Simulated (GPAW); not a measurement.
Two runs on RuBr2 (1T monolayer).

The cell holds 3 atoms: 1 Ru and 2 Br. Cell: a = 3.688 Å, b = 3.688 Å, c = 14.200 Å, α = 90.0°, β = 90.0°, γ = 120.0°. Vacuum lies along c.

```xyz
3
Lattice="3.6879 0.0000 0.0000 -1.8440 3.1938 0.0000 0.0000 0.0000 14.2000" Properties=species:S:1:pos:R:3
Ru    0.0000    0.0000    7.1000
Br    0.0000    2.1292    8.3819
Br    1.8440    1.0646    5.8181
```

The structure was relaxed with LDA. The runs that relaxed it are not among those shown.

The first (GPAW, one-shot HSE06 on LDA, PAW, 9×9×1 mesh, static) moved the gap on the mesh from 1.02 eV to 2.57 eV.

**Question.** What gap does the second give (GPAW, one-shot PBE0 on LDA, PAW, 9×9×1 mesh, static)?

3.31 eV, that is +0.73 eV from the first. A hybrid holds a fixed share of exchange, and no screening is computed.

Wall times in the study that this comes from, which may hold more runs than are used here (GPAW, RuBr2, 3 atoms, k-mesh 9×9×1, cutoff 450 eV), all on 8 MPI ranks of Arm Neoverse V2, shared host:

| run | level | wall time |
| --- | --- | --- |
| SCF | LDA | 6.1 s |
| hybrid levels | HSE06 on LDA | 3.6 s |
| hybrid levels | PBE0 on LDA | 4 s |

Each time is that of one step. Some steps read the files of earlier runs, which need not all be listed here.

[Paths, hosts, dates, memory and timing lines, banners, echoed tables and standing remarks are left out of the program output.]

[Logs are printed without paths, hosts, clocks, repeated set-up lines and the standing remarks that a program may print on its own settings, such as how far it seeks lower states.]

[Runs of the session that timed out or met a known fault of the program may be left out.]

[Hosts, paths, dates, database ids (printed as entryN), source tags and the programs' standing remarks are cut or masked in the printed files.]
